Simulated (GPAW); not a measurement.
## linear Fe chain, spacing 2.458 A: which magnetic order is lowest

Wanted: the moments of linear Fe chain, spacing 2.458 A and the energy of each order that was tried.

Method: PBE; plane waves with GPAW's PAW setups, scalar-relativistic, in GPAW 26.7.0.

## 1. The structure

The cell holds 1 atom: 1 Fe. Its edges and angles: a = 12.000 Å, b = 12.000 Å, c = 2.458 Å, α = 90.0°, β = 90.0°, γ = 90.0°. model lattice. Vacuum lies along a and b. The structure's axis is c.

## 2. Order 1, typed as ferro +

Parallel moments need no larger cell; this start tests for a ferromagnetic state only.

order1.py reads:

```python
import json
import numpy as np
from ase import Atoms
from ase.parallel import paropen, parprint
from gpaw import GPAW

atoms = Atoms(['Fe'],
    cell=[[12.0, 0.0, 0.0],
         [0.0, 12.0, 0.0],
         [0.0, 0.0, 2.458]],
    scaled_positions=[[0.5, 0.5, 0.0]],
    pbc=True,
    magmoms=[2.8])
atoms.calc = GPAW(mode={'name': 'pw', 'ecut': 440.0},
    xc='PBE',
    kpts={'size': (1, 1, 12), 'gamma': True},
    occupations={'name': 'fermi-dirac', 'width': 0.1},
    convergence={'density': 1e-05, 'energy': 1e-05},
    maxiter=200,
    txt='order1.txt')
e = atoms.get_potential_energy(force_consistent=True)
res = {'free_energy': e, 'energy_sigma0': atoms.get_potential_energy(), 'fermi_energy': atoms.calc.get_fermi_level()}
res['moments'] = atoms.get_magnetic_moments().tolist()
res['total'] = atoms.get_magnetic_moment()
parprint('site moments (muB):', np.round(res['moments'], 3))
parprint(f"total moment: {res['total']:.3f} muB")
parprint(f'free energy: {e:.6f} eV')
atoms.calc.write('order1.gpw')
with paropen('results.json', 'w') as f:
    json.dump(res, f)
```

On the command line:

```sh
$ OMP_NUM_THREADS=1 python3 order1.py > order1.log
```

Numbers of over 12 decimals in the logs are rounded to 6 here.

What it wrote:

```text
site moments (muB): [3.112]
total moment: 3.498 muB
free energy: -5.694878 eV

--- order1.txt ---
Input parameters:
  mode=PW(ecut=440.0),
  convergence={'density': 1e-05, 'energy': 1e-05},
  kpts=MonkhorstPack(size=(1, 1, 12), gamma=True),
  maxiter=200,
  occupations=Occupations(name='fermi-dirac', width=0.1),
  xc=XC(name='PBE')

Diagonalizing LCAO Hamiltonian
Converting LCAO to pw mode
        .----------------------------.
       /|                            |
      / |                            |
     /  .----------------------------.
    /  /                            /
   /  /                            /
  /  /                            /
 *  /              Fe            /
 | /                            /
 |/                            /
 *----------------------------*

Atoms  # Å, Bohr magnetons
|   | symbol |        x |        y |        z |    initial magnetic moments |
|---|--------|----------|----------|----------|-----------------------------|
| 0 |     Fe | 6.000000 | 6.000000 | 0.000000 | ( 0.0000,  0.0000,  2.8000) |

Unit cell  # Å
| periodic |         x |         y |        z |   lengths |    angles |
|----------|-----------|-----------|----------|-----------|-----------|
|      yes | 12.000000 |  0.000000 | 0.000000 | 12.000000 | 90.000000 |
|      yes |  0.000000 | 12.000000 | 0.000000 | 12.000000 | 90.000000 |
|      yes |  0.000000 |  0.000000 | 2.458000 |  2.458000 | 90.000000 |

Number of symmetries: 16

BZ-sampling:
  Number of BZ points: 12
  Number of IBZ points: 7

  Monkhorst-Pack size: [1, 1, 12]
  Monkhorst-Pack shift: [0.0, 0.0, 0.041667]

K-points  # in reciprocal-cell coordinates
|   |                                coordinates |     weight |
|---|--------------------------------------------|------------|
| 0 | (  0.00000000,   0.00000000,  -0.00000000) | 0.08333333 |
| 1 | (  0.00000000,   0.00000000,   0.08333333) | 0.16666667 |
| 2 | (  0.00000000,   0.00000000,   0.16666667) | 0.16666667 |
| 3 | (  0.00000000,   0.00000000,   0.25000000) | 0.16666667 |
| 4 | (  0.00000000,   0.00000000,   0.33333333) | 0.16666667 |
| 5 | (  0.00000000,   0.00000000,   0.41666667) | 0.16666667 |
| 6 | (  0.00000000,   0.00000000,   0.50000000) | 0.08333333 |

Plane wave coefficients: 7448
Cutoff: 440.000000 eV

Spin-components: 2 (collinear spins)
Bands:           9
Projectors:      6
Spin-degeneracy: 1
Datatype:        complex128

Parallelization:
  kpt:    1
  domain: 1
  band:   1

Density:
  Valence electrons: 8.0
  Components: 2
  Grid points: [60 60 12]
  Charge: 0.0  # |e|

Potential:
  Grid points: [60 60 12]

species:
  Fe:
    name:    Iron
    Z:       26.0
    valence: 8
    core:    18
    charge:  0.0  # [|e|]
    compensation charges:
      type: gauss
      rc: 0.33  # [Å]
      lmax: 2
    cutoffs:
      filter: 2.06  # [Å]
      core: 2.67  # [Å]
    projectors
    | kind |    occ | energy [eV] | rcut [Å] |
    |------|--------|-------------|----------|
    |   4s |  2.000 |      -5.291 |    1.164 |
    |   4p |  0.000 |      -1.326 |    1.058 |
    |   3d |  6.000 |      -7.505 |    1.058 |
    |    s |        |      21.920 |    1.164 |
    |    p |        |      25.885 |    1.058 |
    |    d |        |      19.706 |    1.058 |

    Using partial waves for Fe as LCAO basis

Reference energy: -34619.454600  # eV

eigensolver:
  PPCG
  Converge bands: occupied
  niter=2

density mixing:
  MSR1-Mixer
  Pratt-step length: 0.05
  Maximum mixing coefficient: 0.75
  Old densities: 10
  SVD Regularization: 0.005
  Good broyden scale: 1.0
  Trust region scale: 1.0
  Backstep threshold: 4.0
  History deletion threshold: 6.0
  Fourier metric: weight=20.0, sigma=0.015

occupation numbers:
  Fermi-Dirac:
    width: 0.1000  # eV

poisson solver:
  ecut: 3520.000000  # eV

xc functional:
  name: PBE with 2 nearest neighbor stencil

convergence criteria:
- Maximum integral of absolute [dens]ity change: 1e-05 electrons / valence electron
- Maximum [total energy] change in last 3 cyles: 1e-05 eV / valence electron
- Maximum integral of absolute [eigenst]ate change: 4e-08 eV^2 / valence electron
maximum number of iterations: 200

SCF iterations
|iter     |      energy | eigst |  dens |  magmom |
|---------|-------------|-------|-------|---------|
|iter:   1|       0s |   -6.225483 | -0.11 |       |  +2.8049|
|iter:   2|       2s |   -5.942506 | -1.32 | -0.60 |  +2.8223|
|iter:   3|       3s |   -5.581447 | -0.77 | -0.67 |  +2.9578|
|iter:   4|       5s |   -5.608848 | -1.81 | -0.95 |  +3.1961|
|iter:   5|       6s |   -5.636453 | -2.29 | -1.23 |  +3.4317|
|iter:   6|       8s |   -5.643360 | -3.06 | -1.77 |  +3.4945|
|iter:   7|       9s |   -5.644583 | -3.82 | -2.20 |  +3.5029|
|iter:   8|      10s |   -5.645594 | -3.96 | -2.49 |  +3.4983|
|iter:   9|      12s |   -5.645713 | -5.01 | -3.01 |  +3.4973|
|iter:  10|      13s |   -5.645862 | -5.41 | -3.24 |  +3.4971|
|iter:  11|      15s |   -5.645914 | -5.88 | -3.21 |  +3.4975|
|iter:  12|      16s |   -5.646265 | -5.14 | -3.16 |  +3.4977|
|iter:  13|      17s |   -5.645967 | -5.32 | -2.98 |  +3.4975|
|iter:  14|      19s |   -5.645784 | -5.40 | -3.13 |  +3.4974|
|iter:  15|      20s |   -5.646067 | -5.10 | -3.31 |  +3.4975|
|iter:  16|      22s |   -5.645777 | -5.16 | -3.07 |  +3.4974|
|iter:  17|      23s |   -5.645748 | -5.40 | -3.30 |  +3.4973|
|iter:  18|      24s |   -5.645893 | -5.10 | -3.41 |  +3.4975|
|iter:  19|      26s |   -5.645746 | -5.27 | -3.19 |  +3.4975|
|iter:  20|      27s |   -5.645698 | -5.42 | -3.47 |  +3.4975|
|iter:  21|      28s |   -5.645706c| -6.61 | -4.02 |  +3.4975|
|iter:  22|      29s |   -5.645709c| -7.62c| -4.53 |  +3.4975|
|iter:  23|      30s |   -5.645709c| -8.37c| -5.34c|  +3.4975|

Converged in 23 steps
Energy contributions relative to reference atoms: (reference = -34619.454600)

Energy contributions:
  Kinetic:          13.424723
  Coulomb:         -11.048785
  Zero:              0.064372
  External:          0.000000
  Xc:               -8.036850
  Entropy:          -0.098337
  Spinorbit:         0.000000
  ----------------------------
  Free energy:      -5.694878
  Extrapolated:     -5.645709

dipole moment: (-0.000059, -0.000059, -5.942317)  # |e|*Ang

Total magnetic moment: (0.000000, 0.000000, 3.497529)

Local magnetic moments
|        x |        y |        z |
|----------|----------|----------|
| 0.000000 | 0.000000 | 3.112424 |  # Fe   0

Fermi level: -3.324
Eigenvalues  # (at kpt = [0.000, 0.000, -0.000])
| band index |      eig [eV] | occ [0-1] |      eig [eV] | occ [0-1] |
|------------|---------------|-----------|---------------|-----------|
|          0 |        -7.755 |     1.000 |        -6.404 |     1.000 |
|          1 |        -6.597 |     1.000 |        -3.635 |     0.957 |
|          2 |        -6.588 |     1.000 |        -3.300 |     0.441 |
|          3 |        -5.937 |     1.000 |        -3.288 |     0.412 |
|          4 |        -4.857 |     1.000 |        -2.042 |     0.000 |
|          5 |        -4.857 |     1.000 |        -2.042 |     0.000 |
|          6 |        -2.159 |     0.000 |        -1.638 |     0.000 |
|          7 |        -2.159 |     0.000 |        -1.638 |     0.000 |
|          8 |         0.142 |     0.000 |         0.159 |     0.000 |

No gap
No difference between direct/indirect transitions
```

Elapsed: 36 s, on 1 MPI rank of AMD EPYC 7R43, shared host; peak memory 0.26 GiB.

This step gave:

```
magnetization  : 3.498 μB
final state    : ferromagnetic
largest moment : 3.112 μB
```

After 23 cycles the largest moment stands at 3.11 μB.

## 3. Run 2 (antiferro q=(0,0,1/2) +-)

Another pattern of signs weighs the neighbour shells otherwise.

This order needs a doubled cell of 2 atoms. Its mesh is chosen so that both cells sample the same points.

order2.py is the script of step 2 with these lines changed:

```diff
@@ -6,12 +6,13 @@
 
-atoms = Atoms(['Fe'],
+atoms = Atoms(['Fe', 'Fe'],
     cell=[[12.0, 0.0, 0.0],
          [0.0, 12.0, 0.0],
-         [0.0, 0.0, 2.458]],
-    scaled_positions=[[0.5, 0.5, 0.0]],
+         [0.0, 0.0, 4.916]],
+    scaled_positions=[[0.5, 0.5, 0.0],
+         [0.5, 0.5, 0.5]],
     pbc=True,
-    magmoms=[2.8])
+    magmoms=[2.8, -2.8])
 atoms.calc = GPAW(mode={'name': 'pw', 'ecut': 440.0},
     xc='PBE',
-    kpts={'size': (1, 1, 12), 'gamma': True},
+    kpts={'size': (1, 1, 6), 'gamma': True},
     occupations={'name': 'fermi-dirac', 'width': 0.1},
@@ -19,3 +20,3 @@
     maxiter=200,
-    txt='order1.txt')
+    txt='order2.txt')
 e = atoms.get_potential_energy(force_consistent=True)
@@ -27,3 +28,3 @@
 parprint(f'free energy: {e:.6f} eV')
-atoms.calc.write('order1.gpw')
+atoms.calc.write('order2.gpw')
 with paropen('results.json', 'w') as f:
```

On the command line:

```sh
$ OMP_NUM_THREADS=1 python3 order2.py > order2.log
```

What it wrote:

```text
site moments (muB): [ 2.973 -2.973]
total moment: 0.000 muB
free energy: -10.896298 eV

--- order2.txt ---
Input parameters:
  mode=PW(ecut=440.0),
  convergence={'density': 1e-05, 'energy': 1e-05},
  kpts=MonkhorstPack(size=(1, 1, 6), gamma=True),
  maxiter=200,
  occupations=Occupations(name='fermi-dirac', width=0.1),
  xc=XC(name='PBE')

Diagonalizing LCAO Hamiltonian
Converting LCAO to pw mode
        .----------------------------.
       /|                            |
      / |                            |
     /  |                            |
    /   |                            |
   /    |                            |
  /     .----------------------------.
 *     /           Fe               /
 |    /                            /
 |   /                            /
 |  /              Fe            /
 | /                            /
 |/                            /
 *----------------------------*

Atoms  # Å, Bohr magnetons
|   | symbol |        x |        y |        z |    initial magnetic moments |
|---|--------|----------|----------|----------|-----------------------------|
| 0 |     Fe | 6.000000 | 6.000000 | 0.000000 | ( 0.0000,  0.0000,  2.8000) |
| 1 |     Fe | 6.000000 | 6.000000 | 2.458000 | ( 0.0000,  0.0000, -2.8000) |

Unit cell  # Å
| periodic |         x |         y |        z |   lengths |    angles |
|----------|-----------|-----------|----------|-----------|-----------|
|      yes | 12.000000 |  0.000000 | 0.000000 | 12.000000 | 90.000000 |
|      yes |  0.000000 | 12.000000 | 0.000000 | 12.000000 | 90.000000 |
|      yes |  0.000000 |  0.000000 | 4.916000 |  4.916000 | 90.000000 |

Number of symmetries: 16

BZ-sampling:
  Number of BZ points: 6
  Number of IBZ points: 4

  Monkhorst-Pack size: [1, 1, 6]
  Monkhorst-Pack shift: [0.0, 0.0, 0.083333]

Plane wave coefficients: 14881
Cutoff: 440.000000 eV

Spin-components: 2 (collinear spins)
Bands:           14
Projectors:      12
Spin-degeneracy: 1
Datatype:        complex128

Parallelization:
  kpt:    1
  domain: 1
  band:   1

Density:
  Valence electrons: 16.0
  Components: 2
  Grid points: [60 60 24]
  Charge: 0.0  # |e|

Potential:
  Grid points: [60 60 24]

[... setups left out ...]
Reference energy: -69238.909200  # eV

eigensolver:
  PPCG
  Converge bands: occupied
  niter=2

density mixing:
  MSR1-Mixer
  Pratt-step length: 0.05
  Maximum mixing coefficient: 0.75
  Old densities: 10
  SVD Regularization: 0.005
  Good broyden scale: 1.0
  Trust region scale: 1.0
  Backstep threshold: 4.0
  History deletion threshold: 6.0
  Fourier metric: weight=20.0, sigma=0.015

occupation numbers:
  Fermi-Dirac:
    width: 0.1000  # eV

poisson solver:
  ecut: 3520.000000  # eV

xc functional:
  name: PBE with 2 nearest neighbor stencil

convergence criteria:
- Maximum integral of absolute [dens]ity change: 1e-05 electrons / valence electron
- Maximum [total energy] change in last 3 cyles: 1e-05 eV / valence electron
- Maximum integral of absolute [eigenst]ate change: 4e-08 eV^2 / valence electron
maximum number of iterations: 200

SCF iterations
|iter     |      energy | eigst |  dens |  magmom |
|---------|-------------|-------|-------|---------|
|iter:   1|       0s |  -11.642801 | -0.15 |       |  +0.0000|
|iter:   2|       3s |  -11.073336 | -1.43 | -0.60 |  -0.0000|
|iter:   3|       6s |  -10.422445 | -0.60 | -0.67 |  +0.0000|
|iter:   4|       8s |  -10.457347 | -1.61 | -0.95 |  -0.0000|
|iter:   5|      11s |  -10.612239 | -1.68 | -1.13 |  +0.0000|
|iter:   6|      14s |  -10.713723 | -2.03 | -1.29 |  -0.0000|
|iter:   7|      17s |  -10.747171 | -2.52 | -1.60 |  +0.0000|
|iter:   8|      20s |  -10.757265 | -1.98 | -1.58 |  -0.0000|
|iter:   9|      23s |  -10.753587 | -2.60 | -1.65 |  +0.0001|
|iter:  10|      26s |  -10.756627 | -3.43 | -2.25 |  -0.0022|
|iter:  11|      29s |  -10.755426 | -4.09 | -1.98 |  +0.0000|
|iter:  12|      32s |  -10.755745 | -5.16 | -2.77 |  +0.0000|
|iter:  13|      34s |  -10.756545 | -4.80 | -2.91 |  -0.0001|
[...]
|iter:  18|      49s |  -10.753322 | -4.03 | -3.10 |  +0.0002|
|iter:  19|      52s |  -10.755944 | -4.07 | -2.76 |  -0.0000|
|iter:  20|      55s |  -10.754153 | -4.17 | -2.76 |  +0.0001|
|iter:  21|      58s |  -10.753475 | -4.62 | -3.44 |  +0.0001|
|iter:  22|      61s |  -10.754904 | -4.58 | -3.29 |  +0.0000|
|iter:  23|      64s |  -10.753851 | -4.87 | -3.18 |  +0.0001|
|iter:  24|      67s |  -10.754292 | -5.73 | -3.51 |  +0.0001|
|iter:  25|      70s |  -10.754112 | -6.46 | -4.03 |  +0.0001|
|iter:  26|      73s |  -10.754162 | -7.44c| -4.42 |  +0.0001|
|iter:  27|      74s |  -10.754169c| -8.17c| -5.03c|  +0.0001|

Converged in 27 steps
Energy contributions relative to reference atoms: (reference = -69238.909200)

Energy contributions:
  Kinetic:          26.590369
  Coulomb:         -21.421737
  Zero:              0.126177
  External:          0.000000
  Xc:              -15.906849
  Entropy:          -0.284258
  Spinorbit:         0.000000
  ----------------------------
  Free energy:     -10.896298
  Extrapolated:    -10.754169

dipole moment: (-0.000118, -0.000118, -11.904603)  # |e|*Ang

Total magnetic moment: (0.000000, 0.000000, 0.000118)

Local magnetic moments
|        x |        y |         z |
|----------|----------|-----------|
| 0.000000 | 0.000000 |  2.972900 |  # Fe   0
| 0.000000 | 0.000000 | -2.972792 |  # Fe   1

Fermi level: -3.335
Eigenvalues  # (at kpt = [0.000, 0.000, 0.000])
| band index |      eig [eV] | occ [0-1] |      eig [eV] | occ [0-1] |
|------------|---------------|-----------|---------------|-----------|
|          0 |        -7.255 |     1.000 |        -7.255 |     1.000 |
|          1 |        -6.613 |     1.000 |        -6.613 |     1.000 |
|          2 |        -6.480 |     1.000 |        -6.480 |     1.000 |
|          3 |        -5.983 |     1.000 |        -5.982 |     1.000 |
|          4 |        -5.983 |     1.000 |        -5.982 |     1.000 |
|          5 |        -5.784 |     1.000 |        -5.784 |     1.000 |
|          6 |        -3.161 |     0.149 |        -3.161 |     0.149 |
|          7 |        -3.160 |     0.147 |        -3.159 |     0.147 |
|          8 |        -3.160 |     0.147 |        -3.159 |     0.147 |
|          9 |        -2.952 |     0.021 |        -2.952 |     0.021 |
|         10 |        -2.510 |     0.000 |        -2.510 |     0.000 |
|         11 |        -1.910 |     0.000 |        -1.910 |     0.000 |
|         12 |        -1.910 |     0.000 |        -1.910 |     0.000 |
|         13 |        -0.687 |     0.000 |        -0.687 |     0.000 |

No gap
No difference between direct/indirect transitions
```

The job ended after 82 s (1 MPI rank; peak memory 0.39 GiB).

Numbers from this step:

```
magnetization  : 0 μB
final state    : antiferromagnetic
largest moment : 2.973 μB
```

It lies 247 meV a seeded atom over the first start, and its largest moment is 2.97 μB against 3.11 μB.

(Part 1 of 2 ends here.)

[Logs and program files are shortened in this print: banners, set-up blocks, solver, clock and traceback lines can be left out without a mark of their own.]

[Logs are printed without paths, hosts, clocks, repeated set-up lines and the standing remarks that a program may print on its own settings, such as how far it seeks lower states.]

[Hosts, paths, dates, database ids (printed as entryN), source tags and the programs' standing remarks are cut or masked in the printed files.]

[Where a cell is said to come from a database of computed structures, the database is the Materials Project.]
